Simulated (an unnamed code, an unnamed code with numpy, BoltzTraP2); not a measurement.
# Calculated records

```cif
data_litlbr2
_symmetry_space_group_name_H-M 'P-4m2'
_symmetry_Int_Tables_number 115
_cell_length_a 4.4037
_cell_length_b 4.4037
_cell_length_c 7.0910
_cell_angle_alpha 90.000
_cell_angle_beta 90.000
_cell_angle_gamma 90.000
_cell_volume 137.51
loop_
_atom_site_label
_atom_site_type_symbol
_atom_site_symmetry_multiplicity
_atom_site_Wyckoff_symbol
_atom_site_fract_x
_atom_site_fract_y
_atom_site_fract_z
_atom_site_occupancy
Li1 Li 1 a 0.00000 0.00000 0.00000 1
Tl1 Tl 1 c 0.50000 0.50000 0.50000 1
Br1 Br 2 g 0.00000 0.50000 0.18446 1
_calc_subject 'LiTlBr2 (invented, CuAu-ordered zincblende type): polar coupling, polarons and model mobilities'
_calc_method 'DFT PBEsol, scalar-relativistic, plane waves, PAW'
_calc_program 'unnamed code and the unnamed code with numpy post-processing'
_calc_settings_of_one_run 'cutoff 420 eV, 6×6×4 k-mesh, fixed occupations'
_calc_cost '3 runs, 2.3 min in all on 2 threads of Intel Xeon Platinum 8259CL at 2.50GHz (Skylake/Cascade Lake), shared host (the runs of this entry)'
_calc_notes 'The structure was built from a prototype and need not be the compound’s stable phase. The continuum model cannot tell whether a carrier traps itself on a few atoms, as holes do in many halides and oxides. These are closed-form models on parabolic, isotropic bands, good for trends. They leave out intervalley, optical deformation and piezoelectric scattering, so where polar coupling is weak the mobilities can be several times too high, for holes up to ten times. The order of the valleys is fragile: by their volume potentials in PBEsol the R valley drops below the M valley at a volume change of about +3.2 %, while the starting entry lies at +9.7 %, beyond that point. Semilocal functionals usually give gaps that are too small, and light masses that are too light along with them. Spin–orbit coupling is left out, which can shift and split bands of the heavier elements. The structure was built on a prototype and is not known to exist; its stability against other structures was not tested.'
_calc_electron_polaron 'α = 3.91, binding 116 meV, Hellwarth mobility (polar modes) 4.11 cm²/Vs at 300 K'
_calc_hole_polaron 'α = 3.06, binding 89.3 meV, Hellwarth mobility (polar modes) 7.7 cm²/Vs at 300 K'
```

[Launcher and loader lines and one remark on files are left out of these logs.]

[Logs are printed without paths, hosts, clocks, repeated set-up lines and the standing remarks that a program may print on its own settings, such as how far it seeks lower states.]

[Hosts, paths, dates, database ids (printed as entryN), source tags and the programs' standing remarks are cut or masked in the printed files.]
